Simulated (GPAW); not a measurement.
# Calculated records

### Nb2NOS MXene monolayer: work function by functional and basis

The cell holds 5 atoms: 1 S, 2 Nb, 1 N and 1 O. Its edges and angles: a = 3.175 Å, b = 3.175 Å, c = 23.067 Å, α = 90.0°, β = 90.0°, γ = 120.0°. Vacuum lies along c.

```xyz
5
Lattice="3.1747 0.0000 0.0000 -1.5874 2.7494 0.0000 0.0000 0.0000 23.0674" Properties=species:S:1:pos:R:3
S     0.0000    1.8329    9.0000
Nb    1.5874    0.9165   10.6487
N     0.0000    0.0000   11.8971
Nb    0.0000    1.8329   13.0263
O     1.5874    0.9165   14.0674
```

- method: GPAW, PAW setups; slab in vacuum (and 2 further levels or steps)
- program: GPAW 26.7.0
- settings of one run: mode pw, cutoff 500 eV, PBE, k mesh (12, 12), fermi-dirac smearing, smearing width 0.05 eV, nbands 160, dipole on, probe 6.8 Å, vac 9 Å
- cost: 10 runs, 53 min in all on 1 thread of Arm Neoverse V1, shared host (the runs of this entry)
- notes: The cell holds an odd number of electrons, so without spin polarisation it must come out metallic and without a moment, whatever its true state. The layer’s cell and atoms come from the relaxation; spin-orbit coupling and temperature are left out.
- work function, upper and lower face: 5.401 and 5.377 eV
- dipole along the normal: -0.00145 e Å

With plane waves and PBE the work function is 5.40 eV on the upper face and 5.38 eV on the lower. Over the sound runs of the table the upper face's work function spans 5.255 (RPBE) to 5.910 eV (vdW-DF2).

[Logs are printed without paths, hosts, clocks, repeated set-up lines and the standing remarks that a program may print on its own settings, such as how far it seeks lower states.]

[Hosts, paths, dates, database ids (printed as entryN), source tags and the programs' standing remarks are cut or masked in the printed files.]
